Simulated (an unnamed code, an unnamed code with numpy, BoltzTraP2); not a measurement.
# Band extrema and thermoelectric coefficients of K3OF (invented, antiperovskite type), part 3 of 3

Aim: where do the bands of K3OF (invented, antiperovskite type) have their extrema, how heavy are electrons and holes, and what Seebeck coefficient follows?

unnamed code; DFT PBEsol, scalar-relativistic, plane waves, PAW.

So far, gap on the ground-state mesh (eV): step 2 (a first look on a coarse mesh) 0.897; step 3 (relaxation) 0.935; step 6 (bands over the whole zone) 0.936; step 7 (curvature at the band edges) 0.936.

### Step 9. The same bands in BoltzTraP2

BoltzTraP2 reads the same dense bands, as an independent check.

This step: DFT PBEsol, scalar-relativistic, plane waves, PAW; rigid bands, constant relaxation time (BoltzTraP2 26.3.1).

On the command line:

```sh
btp2 -vv -n 4 interpolate -m 5 -e -0.1 -E 0.1 boltztrap.boltztrap
btp2 -vv -n 4 integrate interpolation.bt2 300:801:250
```

Numbers of over 12 decimals in the logs are rounded to 6 here.

What it wrote:

```text
[... loader messages cut ...]
INFO    │ successfully loaded a VASP calculation
INFO    │ Fermi energy: 0.154795
INFO    │ Number of independent second-order linear response tensors: 1
INFO    │ Nvalence (before BANDANA) = 40.0
INFO    │ BANDANA output
INFO    │ 17 0.093606 0.137602 True
INFO    │ 18 0.093606 0.137602 True
INFO    │ 19 0.093606 0.137602 True
INFO    │ 20 0.171984 0.280076 True
INFO    │ 21 0.245939 0.320691 True
INFO    │ Nvalence (after BANDANA chops off low and high lying bands) = 6.0
INFO    │ there are 56 irreducible k points in the input
INFO    │ 280 irreducible k points have been requested
INFO    │ 48 unique rotations
INFO    │ 13440 total k points in the sphere
INFO    │ 393 irreducible k points have been generated
INFO    │ the interpolation took 0.0273 s
INFO    │ about to save the results to <dir>
INFO    │ saving the results took 0.0213 s
INFO    │ successfully loaded a BT2 calculation
INFO    │ Fermi energy: 0.154795
INFO    │ sucessfully loaded interpolation.bt2
INFO    │ rebuilding the bands took 0.12 s
INFO    │ computing the DOS took 0.06 s
INFO    │ smoothing the DOS took 0.000535 s
INFO    │ Temperatures: [300. 550. 800.]
INFO    │ Fermi level from DFT: 0.154795
INFO    │ Refined Fermi level: 0.154662
INFO    │ Intrinsic chemical potential for each T: [0.15466232 0.15466232 0.15466232]
INFO    │ Chemical potentials: [0.11715192 0.11762674 0.11810155 0.11857637 0.11905118 0.119526
INFO    │  ...
INFO    │ computing the FD moments took 0.0799 s
INFO    │ trace output file: interpolation.trace
INFO    │ conductivity/seebeck output file: interpolation.condtens
INFO    │ Hall coefficient output file: interpolation.halltens
INFO    │ JSON output file: interpolation.btj
```

Wall time 3.4 s (4 threads of Intel Xeon Platinum 8488C (Sapphire Rapids), shared host); peak memory 0.56 GiB; 3.6 s of CPU time.

Resolved: 1.6 or more steps of the interpolation mesh to the thermal or Fermi wavevector, and some 400 points in the thermal shell; interpolated between the rows of .condtens and .halltens to the stated doping; x, y and z agree. Transport, by row:

```csv
T (K),"doping (cm^-3, + holes)",mu - E_VBM (eV),S x (uV/K),sigma/tau x (1/(Ω m s)),kappa_e/tau x (W/(m K s)),"R_H xyz, B along z (cm³/C)",resolved by the mesh
300,-1.00e21,1.548,-20.9,4.35e19,2.87e14,-0.00601,yes
300,-3.00e20,1.234,-40.1,1.41e19,9.97e13,-0.0205,no
300,-1.00e20,1.082,-63.7,4.90e18,3.37e13,-0.064,no
300,-3.00e19,0.9967,-129.4,1.66e18,9.76e12,-0.202,no
300,-1.00e19,0.9509,-211.4,5.77e17,3.11e12,-0.595,no
300,-1.00e18,0.8826,-404.9,5.79e16,2.97e11,-6.01,no
300,1.00e18,0.1494,720.4,1.64e16,1.08e11,2.99,yes
300,1.00e19,0.0896,522.5,1.64e17,1.08e12,0.298,yes
300,3.00e19,0.0605,428.7,4.92e17,3.25e12,0.0983,yes
300,1.00e20,0.0274,327.9,1.64e18,1.09e13,0.0285,yes
300,3.00e20,-0.0066,241.8,4.91e18,3.29e13,0.00866,yes
300,1.00e21,-0.0531,161.6,1.61e19,1.06e14,0.002,yes
550,-1.00e21,1.545,-32.6,4.18e19,5.41e14,-0.00622,yes
550,-3.00e20,1.227,-68.9,1.39e19,1.73e14,-0.0207,yes
550,-1.00e20,1.071,-117.8,4.84e18,5.84e13,-0.0637,no
550,-3.00e19,0.9704,-197.6,1.56e18,1.67e13,-0.207,yes
550,-1.00e19,0.9052,-285.2,5.32e17,5.41e12,-0.617,yes
550,-1.00e18,0.7899,-480.6,5.38e16,5.33e11,-6.15,yes
550,1.00e18,0.3232,814.3,1.57e16,1.58e11,1.98,yes
550,1.00e19,0.2139,616.5,1.57e17,1.52e12,0.198,yes
550,3.00e19,0.1615,522.1,4.70e17,4.56e12,0.0657,yes
550,1.00e20,0.1034,419.2,1.56e18,1.52e13,0.0194,yes
550,3.00e20,0.0482,326.8,4.67e18,4.50e13,0.00621,yes
550,1.00e21,-0.0188,229.7,1.54e19,1.46e14,0.00165,yes
800,-1.00e21,1.539,-46.4,4.14e19,7.68e14,-0.00625,yes
800,-3.00e20,1.216,-95.5,1.38e19,2.38e14,-0.0208,yes
800,-1.00e20,1.05,-158.8,4.79e18,7.97e13,-0.0632,yes
800,-3.00e19,0.9314,-246.8,1.49e18,2.35e13,-0.209,yes
800,-1.00e19,0.8449,-336.3,5.06e17,7.97e12,-0.625,yes
800,-1.00e18,0.6867,-491.4,5.63e16,3.27e12,-5.51,yes
800,1.00e18,0.508,519.9,2.05e16,6.98e12,-2.26,yes
800,1.00e19,0.3546,651.7,1.51e17,2.62e12,0.144,yes
800,3.00e19,0.2787,561.5,4.50e17,5.38e12,0.0502,yes
800,1.00e20,0.1948,458.5,1.50e18,1.69e13,0.015,yes
800,3.00e20,0.1167,364.5,4.48e18,5.04e13,0.00488,yes
800,1.00e21,0.0253,262.7,1.48e19,1.66e14,0.00135,yes
```

Where its mesh resolves the carriers it lies within 6 µV/K of the own sums, in the mean over directions.

### Step 10. Transport again, with the gap or the interpolation changed

Another number of star functions tests whether the interpolation has settled.

This step: DFT PBEsol, scalar-relativistic, plane waves, PAW (unnamed code with numpy post-processing).

This step gave:

```
hole density-of-states mass at 300 K     : 5.39 m_e, all valleys
electron density-of-states mass at 300 K : 0.483 m_e, all valleys; rough where light
```

Mean of the diagonal. The Seebeck coefficient by n-type doping:

```
n-type doping (cm^-3)  300 K (μV/K)  600 K (μV/K)  900 K (μV/K)
               1.0e17          -596          -669          -266
               1.0e18          -399          -494          -406
               3.0e18          -306          -400          -428
               1.0e19          -209          -299          -352
               3.0e19             -          -211          -264
               1.0e20         -69.8          -128          -173
               3.0e20         -38.3         -73.1          -104
               1.0e21         -19.2           -35         -52.2
```

Mean of the diagonal. The Seebeck coefficient by p-type doping:

| p-type doping (cm^-3) | 300 K (μV/K) | 600 K (μV/K) | 900 K (μV/K) |
| --- | --- | --- | --- |
| 1.0e17 | 925 | 815 | -209 |
| 1.0e18 | 726 | 823 | 113 |
| 3.0e18 | 632 | 730 | 529 |
| 1.0e19 | 528 | 627 | 638 |
| 3.0e19 | 434 | 532 | 568 |
| 1.0e20 | 332 | 429 | 467 |
| 3.0e20 | 244 | 336 | 373 |
| 1.0e21 | 160 | 237 | 270 |

The hot, lightly doped rows show conduction by both carriers. Its onset is set by the gap, which a semilocal level does not get right.

Settings: bands on 10×10×10 points, 104 star functions (1 a point), sums on 40×40×40; no shift of the gap.

For p-type 1e18 cm⁻³ at 900 K the Seebeck coefficient goes from 110 to 113 µV/K.

### Step 11. Outcome

```yaml
gap: 0.936 eV, direct
valence_band_maximum: Γ
conduction_band_minimum: Γ
electron_masses_m: 0.478, 0.478, 0.478
hole_masses_along_100_from_the_top_branch_down_m: 4.86, 4.86, 0.475
hole_masses_along_111_from_the_top_branch_down_m: 1.48, 1.48, 0.862
seebeck_coefficient_at_300_k_n_type_1e19_cm_minus3_x_y_z: -210, -210, -210 µV/K
seebeck_coefficient_at_300_k_p_type_1e19_cm_minus3_x_y_z: 527, 527, 527 µV/K
```

K3OF (invented, antiperovskite type) has a direct gap of 0.94 eV at this level, from Γ to Γ, with conductivity masses of 0.48 mₑ (from the curvature) for electrons and 1.7 mₑ (thermal average) for holes. The conduction valley is nearly isotropic. The valence top is 3-fold degenerate, so holes have several branches whose masses depend on direction. At 1e20 cm⁻³ and 300 K the power factor over τ is larger for holes, by a factor of 7.4; equal relaxation times are assumed, which favours heavy bands. At low doping and high temperature, carriers excited across this gap cut the Seebeck coefficient and raise the Lorenz number. BoltzTraP2 and the finer own interpolation differ by 4 µV/K in the median over 7 shared points, 5 at most. Between 1e17 and 1e18 cm⁻³ the Seebeck coefficient of holes falls by 198 µV/K, the (k/e) ln 10 = 198 µV/K a decade of a non-degenerate gas. Semilocal functionals usually give gaps that are too small, and light masses that are too light along with them. The structure was built on a prototype and is not known to exist; its stability against other structures was not tested. A zone-centre mode is imaginary: this structure is unstable and would distort. Without spin–orbit coupling the valence top is threefold; the coupling would split off one band and change the heavy-hole masses. Heavy hole masses rest on level differences of a few meV, which the changing plane-wave count disturbs at this cutoff; they can be off by a quarter.

[Launcher and loader lines and one remark on files are left out of these logs.]

[Logs are printed without paths, hosts, clocks, repeated set-up lines and the standing remarks that a program may print on its own settings, such as how far it seeks lower states.]

[Hosts, paths, dates, database ids (printed as entryN), source tags and the programs' standing remarks are cut or masked in the printed files.]
